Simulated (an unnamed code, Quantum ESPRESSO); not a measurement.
# 1T-NbSSe, 1 layer in an electric field, part 4 of 5

How does 1T-NbSSe, 1 layer respond to a gate-like field without added charge?

Quantum ESPRESSO 7.5; plane-wave DFT, LDA, GBRV ultrasoft pseudopotentials; geometry and cross-check by the unnamed code with PAW datasets.

So far. Step 6 (Ground state: field 0.1 V/Å): The dipole goes from -0.0220 to 0.0077 e Å, 0.2975 e Å per V/Å. Step 7 (Potential by pp.x): The slope in the vacuum is 0.100 eV/Å for an applied 0.10 V/Å, as it should be.

**8. SCF with pw.x: field 0.2 V/Å**

f2.in

```
&control
  prefix = 'f2'
  outdir = './out'
  pseudo_dir = './pseudo'
  calculation = 'scf'
  tprnfor = .true.
  tefield = .true.
  dipfield = .true.
/
&system
  ibrav = 0
  nat = 3
  ntyp = 3
  ecutwfc = 40
  ecutrho = 200
  occupations = 'smearing'
  smearing = 'fd'
  degauss = 0.004
  edir = 3
  emaxpos = 0.97
  eopreg = 0.04
  eamp = 0.00388938
/
&electrons
  conv_thr = 1e-09
  mixing_beta = 0.4
  electron_maxstep = 120
  mixing_mode = 'plain'
  startingpot = 'file'
/
ATOMIC_SPECIES
  Se  78.9710  se_lda_v1.uspp.F.UPF
  Nb  92.9064  nb_lda_v1.uspp.F.UPF
  S   32.0600  s_lda_v1.4.uspp.F.UPF
CELL_PARAMETERS angstrom
  3.43812168898801 0.00000000000000 0.00000000000000
  -1.71906084449401 2.97750072396588 -0.00000000000000
  0.00000000000000 0.00000000000000 20.46277376840000
ATOMIC_POSITIONS crystal
  Se  0.666666666667 0.333333333333 0.421952256277
  Nb  -0.000000000000 0.000000000000 0.505326077784
  S   0.333333333333 0.666666666667 0.578270090139
K_POINTS automatic
  12 12 1 0 0 0
```

Command:

```console
$ cp -r out/f0.save out/f2.save
$ OMP_NUM_THREADS=1 mpirun -n 4 pw.x -nk 4 -in f2.in > f2.out
```

The program printed:

```text
[banner, memory and clock lines left out]
Program PWSCF v.7.5 starts
[...]
number of electrons       =        25.00
     number of Kohn-Sham states=           17
     kinetic-energy cutoff     =      40.0000  Ry
     charge density cutoff     =     200.0000  Ry
[...]
number of k points=    74  Fermi-Dirac smearing, width (Ry)=  0.0040
[...]
Dense  grid:    67717 G-vectors     FFT dimensions: (  30,  30, 180)
[...]
The initial density is read from file :
[...]
negative rho (up, down):  2.901E-03 0.000E+00
[...]
Starting wfcs are   21 randomized atomic wfcs
[...]
negative rho (up, down):  2.889E-03 0.000E+00
[...]
estimated scf accuracy    <       0.04325115 Ry
[...]
negative rho (up, down):  2.897E-03 0.000E+00
[...]
estimated scf accuracy    <       0.59428274 Ry
[...]
negative rho (up, down):  2.892E-03 0.000E+00
[...]
estimated scf accuracy    <       0.00213317 Ry
[...]
negative rho (up, down):  2.892E-03 0.000E+00
[...]
estimated scf accuracy    <       0.00005531 Ry
[...]
negative rho (up, down):  2.894E-03 0.000E+00
[...]
estimated scf accuracy    <       0.00000378 Ry
[...]
negative rho (up, down):  2.894E-03 0.000E+00
[...]
estimated scf accuracy    <       0.00000074 Ry
[...]
negative rho (up, down):  2.894E-03 0.000E+00
[...]
estimated scf accuracy    <       0.00000014 Ry
[...]
negative rho (up, down):  2.894E-03 0.000E+00
[...]
estimated scf accuracy    <       0.00000004 Ry
[...]
negative rho (up, down):  2.894E-03 0.000E+00
[...]
estimated scf accuracy    <          1.3E-09 Ry
[...]
negative rho (up, down):  2.894E-03 0.000E+00
[...]
Computed dipole along edir(3) :
        Dipole                0.0709 Ry au,          0.1802 Debye
        Dipole field          0.0006 Ry au,
        E field amplitude [Ha a.u.]:  3.8894E-03
        Potential amp.        0.2420 Ry
        Total length         37.1223 bohr
[...]
the Fermi energy is    -0.9075 ev
!    total energy              =    -185.56862635 Ry
     estimated scf accuracy    <          8.2E-11 Ry
     smearing contrib. (-TS)   =      -0.00140866 Ry
     internal energy E=F+TS    =    -185.56721769 Ry
[...]
one-electron contribution =    -897.49845545 Ry
     hartree contribution      =     449.00277986 Ry
     xc contribution           =     -55.95442681 Ry
     ewald contribution        =     318.88339142 Ry
     electric field correction =      -0.00050671 Ry
     convergence has been achieved in  10 iterations
     negative rho (up, down):  2.894E-03 0.000E+00
[...]
Total force =     0.031671     Total SCF correction =     0.000042
[...]
```

Numbers from this step:

* free energy: -2524.7898 eV
* energy at zero smearing: -2524.7802 eV
* Fermi energy: -0.9075 eV
* dipole along the normal: 0.03752 e·Å

The dipole goes from -0.0220 to 0.0375 e Å, 0.2977 e Å per V/Å.

**9. Potential by pp.x**

f2.pot.in

```
&inputpp
  prefix = 'f2'
  outdir = './out'
  filplot = 'f2.pot.dat'
  plot_num = 11
/
```

Command:

```console
$ OMP_NUM_THREADS=1 mpirun -n 4 pp.x -in f2.pot.in > f2.pot.out
```

This step gave:

| Item | Value |
| --- | --- |
| slope of the potential above | 0.2000 eV/Å |
| upper vacuum line continued to the top atoms, over the Fermi level | 5.336 eV |
| slope of the potential below | 0.2000 eV/Å |
| lower vacuum line continued to the bottom atoms, over the Fermi level | 5.359 eV |

The slope in the vacuum is 0.200 eV/Å for an applied 0.20 V/Å, as it should be.

**10. Band structure: field 0.2 V/Å**

f2.bands.in

```
&control
  prefix = 'f2.bands'
  outdir = './out'
  pseudo_dir = './pseudo'
  calculation = 'bands'
  tefield = .true.
  dipfield = .true.
/
&system
  ibrav = 0
  nat = 3
  ntyp = 3
  ecutwfc = 40
  ecutrho = 200
  occupations = 'smearing'
  smearing = 'fd'
  degauss = 0.004
  edir = 3
  emaxpos = 0.97
  eopreg = 0.04
  eamp = 0.00388938
  nbnd = 18
/
&electrons
  conv_thr = 1e-07
  mixing_beta = 0.4
  electron_maxstep = 120
  mixing_mode = 'local-TF'
/
ATOMIC_SPECIES
  Se  78.9710  se_lda_v1.uspp.F.UPF
  Nb  92.9064  nb_lda_v1.uspp.F.UPF
  S   32.0600  s_lda_v1.4.uspp.F.UPF
CELL_PARAMETERS angstrom
  3.43812168898801 0.00000000000000 0.00000000000000
  -1.71906084449401 2.97750072396588 -0.00000000000000
  0.00000000000000 0.00000000000000 20.46277376840000
ATOMIC_POSITIONS crystal
  Se  0.666666666667 0.333333333333 0.421952256277
  Nb  -0.000000000000 0.000000000000 0.505326077784
  S   0.333333333333 0.666666666667 0.578270090139
K_POINTS crystal_b
4
  0.0000000000 0.0000000000 0.0000000000 14
  0.5000000000 0.0000000000 0.0000000000 14
  0.3333333333 0.3333333333 0.0000000000 14
  0.0000000000 0.0000000000 0.0000000000 1
```

Command:

```console
$ cp -r out/f2.save out/f2.bands.save
$ cp out/f2.xml out/f2.bands.xml
$ OMP_NUM_THREADS=1 mpirun -n 4 pw.x -nk 4 -in f2.bands.in > f2.bands.out
```

The program printed:

```text
[banner, memory and clock lines left out]
Program PWSCF v.7.5 starts
[citation notice left out]

[...]
bravais-lattice index     =            0
     lattice parameter (alat)  =       6.4971  a.u.
     unit-cell volume          =    1413.6250 (a.u.)^3
     number of atoms/cell      =            3
     number of atomic types    =            3
     number of electrons       =        25.00
     number of Kohn-Sham states=           18
     kinetic-energy cutoff     =      40.0000  Ry
     charge density cutoff     =     200.0000  Ry
     Exchange-correlation=  SLA  PZ   NOGX NOGC
                           (   1   1   0   0   0   0   0)

[...]
PseudoPot. # 1 for Se read from file:
     ./pseudo/se_lda_v1.uspp.F.UPF
     Pseudo is Ultrasoft + core correction, Zval =  6.0
     Generated by new atomic code, or converted to UPF format
     Using radial grid of  877 points,  6 beta functions with:
                l(1) =   0
                l(2) =   0
                l(3) =   1
                l(4) =   1
                l(5) =   2
                l(6) =   2
     Q(r) pseudized with  8 coefficients,  rinner =    1.300   1.300   1.300
                                                       1.300   1.300

     PseudoPot. # 2 for Nb read from file:
     ./pseudo/nb_lda_v1.uspp.F.UPF
     Pseudo is Ultrasoft + core correction, Zval = 13.0
     Generated by new atomic code, or converted to UPF format
     Using radial grid of  887 points,  6 beta functions with:
                l(1) =   0
                l(2) =   0
                l(3) =   1
                l(4) =   1
                l(5) =   2
                l(6) =   2
     Q(r) pseudized with  6 coefficients,  rinner =    1.000   1.000   1.000
                                                       1.000   1.000

     PseudoPot. # 3 for S  read from file:
     ./pseudo/s_lda_v1.4.uspp.F.UPF
     Pseudo is Ultrasoft + core correction, Zval =  6.0
     Generated by new atomic code, or converted to UPF format
     Using radial grid of  907 points,  6 beta functions with:
                l(1) =   0
                l(2) =   0
                l(3) =   1
                l(4) =   1
                l(5) =   2
                l(6) =   2
     Q(r) pseudized with  8 coefficients,  rinner =    1.300   1.300   1.300
                                                       1.300   1.300

     atomic species   valence    mass     pseudopotential
     Se                6.00    78.97100     Se( 1.00)
     Nb               13.00    92.90640     Nb( 1.00)
     S                 6.00    32.06000     S ( 1.00)

     No symmetry found

[...]
number of k points=    43  Fermi-Dirac smearing, width (Ry)=  0.0040
[...]
Dense  grid:    67717 G-vectors     FFT dimensions: (  30,  30, 180)

     Smooth grid:    48185 G-vectors     FFT dimensions: (  27,  27, 160)

     The potential is recalculated from file :
     ./out/f2.bands.save/charge-density

     negative rho (up, down):  2.894E-03 0.000E+00

     Adding external electric field

     Computed dipole along edir(3) :
        Dipole                0.0709 Ry au,          0.1802 Debye
        Dipole field          0.0006 Ry au,

        E field amplitude [Ha a.u.]:  3.8894E-03
        Potential amp.        0.2420 Ry
        Total length         37.1223 bohr

     Starting wfcs are   21 randomized atomic wfcs

     Band Structure Calculation
     Davidson diagonalization with overlap

     ethr =  4.00E-10,  avg # of iterations = 65.7

     End of band structure calculation

          k = 0.0000 0.0000 0.0000 (  6125 PWs)   bands (ev):

   -56.4587 -32.5495 -32.4897 -32.4897 -14.9870 -13.8755  -6.3130  -4.2190
    -4.2190  -3.2319  -0.9952  -0.9952  -0.9256  -0.9256  -0.6128   2.8007
     2.8007   2.8324

          k = 0.0357 0.0206 0.0000 (  6109 PWs)   bands (ev):

   -56.4584 -32.5488 -32.4933 -32.4905 -14.9714 -13.8716  -6.2916  -4.2964
    -4.2106  -3.1627  -1.3186  -1.2351  -0.7970  -0.6847  -0.5059   2.6995
     2.7898   2.8681

[...]
```

Band numbers count within the set of bands kept for display. Electronic bands along the path, in eV, zero at the Fermi level; # counts the bands kept:

```tsv
point	#3	#4	#5	#6	#7	#8	#9	#10
Γ	-3.31	-2.32	-0.09	-0.09	-0.02	-0.02	0.29	3.71
halfway	-3.53	-3.15	-1.78	-1.42	-0.43	1.30	1.37	3.03
M	-3.85	-3.38	-2.38	-1.34	-0.95	1.75	2.33	3.96
halfway	-3.68	-3.44	-2.88	-2.44	0.11	1.67	1.97	3.29
K	-4.53	-3.17	-3.15	-3.02	1.21	1.27	1.29	3.64
halfway	-3.97	-2.99	-2.50	-1.65	0.16	0.77	1.84	2.93
Γ	-3.31	-2.32	-0.09	-0.09	-0.02	-0.02	0.29	3.71
```

Upper empty bands that drop with the field can be states of the vacuum, held by the sawtooth; they depend on the cell's width.

**11. Ground state: field 0.3 V/Å**

f3.in is the input of step 8 with these lines changed:

```diff
@@ -1,3 +1,3 @@
 &control
-  prefix = 'f2'
+  prefix = 'f3'
   outdir = './out'
@@ -21,3 +21,3 @@
   eopreg = 0.04
-  eamp = 0.00388938
+  eamp = 0.00583407
 /
```

Command:

```console
$ cp -r out/f0.save out/f3.save
$ OMP_NUM_THREADS=1 mpirun -n 4 pw.x -nk 4 -in f3.in > f3.out
```

The program printed:

```text
[banner, memory and clock lines left out]
Program PWSCF v.7.5 starts
[...]
number of electrons       =        25.00
     number of Kohn-Sham states=           17
     kinetic-energy cutoff     =      40.0000  Ry
     charge density cutoff     =     200.0000  Ry
[...]
number of k points=    74  Fermi-Dirac smearing, width (Ry)=  0.0040
[...]
Dense  grid:    67717 G-vectors     FFT dimensions: (  30,  30, 180)
[...]
The initial density is read from file :
[...]
negative rho (up, down):  2.901E-03 0.000E+00
[...]
Starting wfcs are   21 randomized atomic wfcs
[...]
negative rho (up, down):  2.876E-03 0.000E+00
[...]
estimated scf accuracy    <       0.09696616 Ry
[...]
negative rho (up, down):  2.886E-03 0.000E+00
[...]
estimated scf accuracy    <       1.38680134 Ry
[...]
negative rho (up, down):  2.878E-03 0.000E+00
[...]
estimated scf accuracy    <       0.00735896 Ry
[...]
negative rho (up, down):  2.879E-03 0.000E+00
[...]
estimated scf accuracy    <       0.00035189 Ry
[...]
negative rho (up, down):  2.885E-03 0.000E+00
[...]
estimated scf accuracy    <       0.00002077 Ry
[...]
negative rho (up, down):  2.886E-03 0.000E+00
[...]
estimated scf accuracy    <       0.00000383 Ry
[...]
negative rho (up, down):  2.887E-03 0.000E+00
[...]
estimated scf accuracy    <       0.00000061 Ry
[...]
negative rho (up, down):  2.888E-03 0.000E+00
[...]
estimated scf accuracy    <       0.00000024 Ry
[...]
negative rho (up, down):  2.888E-03 0.000E+00
[...]
estimated scf accuracy    <          6.6E-09 Ry
[...]
negative rho (up, down):  2.888E-03 0.000E+00
[...]
estimated scf accuracy    <          5.4E-09 Ry
[...]
negative rho (up, down):  2.888E-03 0.000E+00
[...]
Computed dipole along edir(3) :
        Dipole                0.1272 Ry au,          0.3232 Debye
        Dipole field          0.0011 Ry au,
        E field amplitude [Ha a.u.]:  5.8341E-03
        Potential amp.        0.3492 Ry
        Total length         37.1223 bohr
[...]
the Fermi energy is    -0.8983 ev
!    total energy              =    -185.56901169 Ry
     estimated scf accuracy    <          7.4E-10 Ry
     smearing contrib. (-TS)   =      -0.00141440 Ry
     internal energy E=F+TS    =    -185.56759729 Ry
[...]
one-electron contribution =    -897.47732238 Ry
     hartree contribution      =     448.98183881 Ry
     xc contribution           =     -55.95416523 Ry
     ewald contribution        =     318.88339142 Ry
     electric field correction =      -0.00133991 Ry
     convergence has been achieved in  11 iterations
     negative rho (up, down):  2.888E-03 0.000E+00
[...]
Total force =     0.031752     Total SCF correction =     0.000166
[...]
```

Numbers from this step:

- free energy: -2524.7950 eV
- energy at zero smearing: -2524.7854 eV
- Fermi energy: -0.8983 eV
- dipole along the normal: 0.06729 e·Å

The dipole goes from -0.0220 to 0.0673 e Å, 0.2977 e Å per V/Å.

**12. Potential by pp.x**

f3.pot.in

```
&inputpp
  prefix = 'f3'
  outdir = './out'
  filplot = 'f3.pot.dat'
  plot_num = 11
/
```

Command:

```console
$ OMP_NUM_THREADS=1 mpirun -n 4 pp.x -in f3.pot.in > f3.pot.out
```

This step gave:

```
slope of the potential above                                          : 0.3000 eV/Å
upper vacuum line continued to the top atoms, over the Fermi level    : 5.242 eV
slope of the potential below                                          : 0.3000 eV/Å
lower vacuum line continued to the bottom atoms, over the Fermi level : 5.472 eV
```

The slope in the vacuum is 0.300 eV/Å for an applied 0.30 V/Å, as it should be.

Each curve counts from the Fermi level of its own run.

The potential energy (potential at 0 V/Å) oscillates, so the rows of the table below give means over windows of 1 Å about each position, cut where the curve ends. Its maxima inside the range that stand out by 2 % of the span (Å: eV): 9.4: -4.48, 11.1: -6.35. Its minima: 8.6: -14.9, 10.3: -23.8, 11.8: -11.4.

The runs together. Table of potential energy by z; means over each step:

```tsv
z (Å)	potential at 0 V/Å (eV)	potential at 0.1 V/Å (eV)	potential at 0.2 V/Å (eV)	potential at 0.3 V/Å (eV)
0	5.16	4.51	3.87	3.22
1	5.14	4.48	3.83	3.18
2	5.14	4.58	4.03	3.48
3	5.14	4.68	4.23	3.78
4	5.14	4.78	4.43	4.08
5	5.14	4.88	4.63	4.38
6	5.11	4.96	4.80	4.65
7	4.62	4.55	4.49	4.42
8	-3.58	-3.60	-3.62	-3.63
9	-10.0	-10.0	-10.0	-10.0
10	-15.9	-15.9	-15.9	-15.9
11	-11.2	-11.2	-11.2	-11.2
12	-7.80	-7.79	-7.78	-7.77
13	3.91	3.95	4.00	4.04
14	5.46	5.59	5.71	5.83
15	5.53	5.75	5.97	6.19
16	5.53	5.85	6.17	6.49
17	5.53	5.95	6.37	6.79
18	5.53	6.05	6.57	7.09
19	5.53	6.15	6.77	7.39
20	5.46	5.89	6.33	6.77
```

**13. Bands along a path: field 0.3 V/Å**

f3.bands.in is the input of step 10 with these lines changed:

```diff
@@ -1,3 +1,3 @@
 &control
-  prefix = 'f2.bands'
+  prefix = 'f3.bands'
   outdir = './out'
@@ -20,3 +20,3 @@
   eopreg = 0.04
-  eamp = 0.00388938
+  eamp = 0.00583407
   nbnd = 18
```

Command:

```console
$ cp -r out/f3.save out/f3.bands.save
$ cp out/f3.xml out/f3.bands.xml
$ OMP_NUM_THREADS=1 mpirun -n 4 pw.x -nk 4 -in f3.bands.in > f3.bands.out
```

The program printed:

```text
[banner, memory and clock lines left out]
Program PWSCF v.7.5 starts
[citation notice left out]

[...]
bravais-lattice index     =            0
     lattice parameter (alat)  =       6.4971  a.u.
     unit-cell volume          =    1413.6250 (a.u.)^3
     number of atoms/cell      =            3
     number of atomic types    =            3
     number of electrons       =        25.00
     number of Kohn-Sham states=           18
     kinetic-energy cutoff     =      40.0000  Ry
     charge density cutoff     =     200.0000  Ry
     Exchange-correlation=  SLA  PZ   NOGX NOGC
                           (   1   1   0   0   0   0   0)

[...]
PseudoPot. # 1 for Se read from file:
     ./pseudo/se_lda_v1.uspp.F.UPF
     Pseudo is Ultrasoft + core correction, Zval =  6.0
     Generated by new atomic code, or converted to UPF format
     Using radial grid of  877 points,  6 beta functions with:
                l(1) =   0
                l(2) =   0
                l(3) =   1
                l(4) =   1
                l(5) =   2
                l(6) =   2
     Q(r) pseudized with  8 coefficients,  rinner =    1.300   1.300   1.300
                                                       1.300   1.300

     PseudoPot. # 2 for Nb read from file:
     ./pseudo/nb_lda_v1.uspp.F.UPF
     Pseudo is Ultrasoft + core correction, Zval = 13.0
     Generated by new atomic code, or converted to UPF format
     Using radial grid of  887 points,  6 beta functions with:
                l(1) =   0
                l(2) =   0
                l(3) =   1
                l(4) =   1
                l(5) =   2
                l(6) =   2
     Q(r) pseudized with  6 coefficients,  rinner =    1.000   1.000   1.000
                                                       1.000   1.000

     PseudoPot. # 3 for S  read from file:
     ./pseudo/s_lda_v1.4.uspp.F.UPF
     Pseudo is Ultrasoft + core correction, Zval =  6.0
     Generated by new atomic code, or converted to UPF format
     Using radial grid of  907 points,  6 beta functions with:
                l(1) =   0
                l(2) =   0
                l(3) =   1
                l(4) =   1
                l(5) =   2
                l(6) =   2
     Q(r) pseudized with  8 coefficients,  rinner =    1.300   1.300   1.300
                                                       1.300   1.300

     atomic species   valence    mass     pseudopotential
     Se                6.00    78.97100     Se( 1.00)
     Nb               13.00    92.90640     Nb( 1.00)
     S                 6.00    32.06000     S ( 1.00)

     No symmetry found

[...]
number of k points=    43  Fermi-Dirac smearing, width (Ry)=  0.0040
[...]
Dense  grid:    67717 G-vectors     FFT dimensions: (  30,  30, 180)

     Smooth grid:    48185 G-vectors     FFT dimensions: (  27,  27, 160)

     The potential is recalculated from file :
     ./out/f3.bands.save/charge-density

     negative rho (up, down):  2.888E-03 0.000E+00

     Adding external electric field

     Computed dipole along edir(3) :
        Dipole                0.1272 Ry au,          0.3232 Debye
        Dipole field          0.0011 Ry au,

        E field amplitude [Ha a.u.]:  5.8341E-03
        Potential amp.        0.3492 Ry
        Total length         37.1223 bohr

     Starting wfcs are   21 randomized atomic wfcs

     Band Structure Calculation
     Davidson diagonalization with overlap

     ethr =  4.00E-10,  avg # of iterations = 64.9

     End of band structure calculation

          k = 0.0000 0.0000 0.0000 (  6125 PWs)   bands (ev):

   -56.4512 -32.5420 -32.4821 -32.4821 -14.9822 -13.8639  -6.3038  -4.2094
    -4.2094  -3.2290  -0.9874  -0.9874  -0.9183  -0.9183  -0.6009   2.4589
     2.8089   2.8089

          k = 0.0357 0.0206 0.0000 (  6109 PWs)   bands (ev):

   -56.4509 -32.5412 -32.4857 -32.4829 -14.9666 -13.8600  -6.2825  -4.2870
    -4.2009  -3.1595  -1.3112  -1.2276  -0.7884  -0.6772  -0.4952   2.4778
     2.7205   2.7979

[...]
```

Band numbers count within the set of bands kept for display. The electronic bands at the labelled points (eV, zero at the Fermi level; # counts the bands kept):

```tsv
point	#3	#4	#5	#6	#7	#8	#9	#10
Γ	-3.31	-2.33	-0.09	-0.09	-0.02	-0.02	0.30	3.36
halfway	-3.53	-3.15	-1.78	-1.42	-0.43	1.30	1.37	3.03
M	-3.85	-3.38	-2.39	-1.34	-0.95	1.75	2.33	3.96
halfway	-3.68	-3.44	-2.89	-2.45	0.11	1.67	1.97	3.29
K	-4.53	-3.16	-3.16	-3.02	1.21	1.27	1.29	3.64
halfway	-3.97	-2.98	-2.51	-1.65	0.15	0.77	1.84	2.93
Γ	-3.31	-2.33	-0.09	-0.09	-0.02	-0.02	0.30	3.36
```

Upper empty bands that drop with the field can be states of the vacuum, held by the sawtooth; they depend on the cell's width.

(Part 4 of 5 ends here.)

[Logs are printed without paths, hosts, clocks, repeated set-up lines and the standing remarks that a program may print on its own settings, such as how far it seeks lower states.]

[Hosts, paths, dates, database ids (printed as entryN), source tags and the programs' standing remarks are cut or masked in the printed files.]

[Maps of the electrostatic potential energy from the unnamed code leave out the sawtooth potential of an applied field or a dipole correction, so their vacuum need not be flat; planar profiles and work functions include it.]
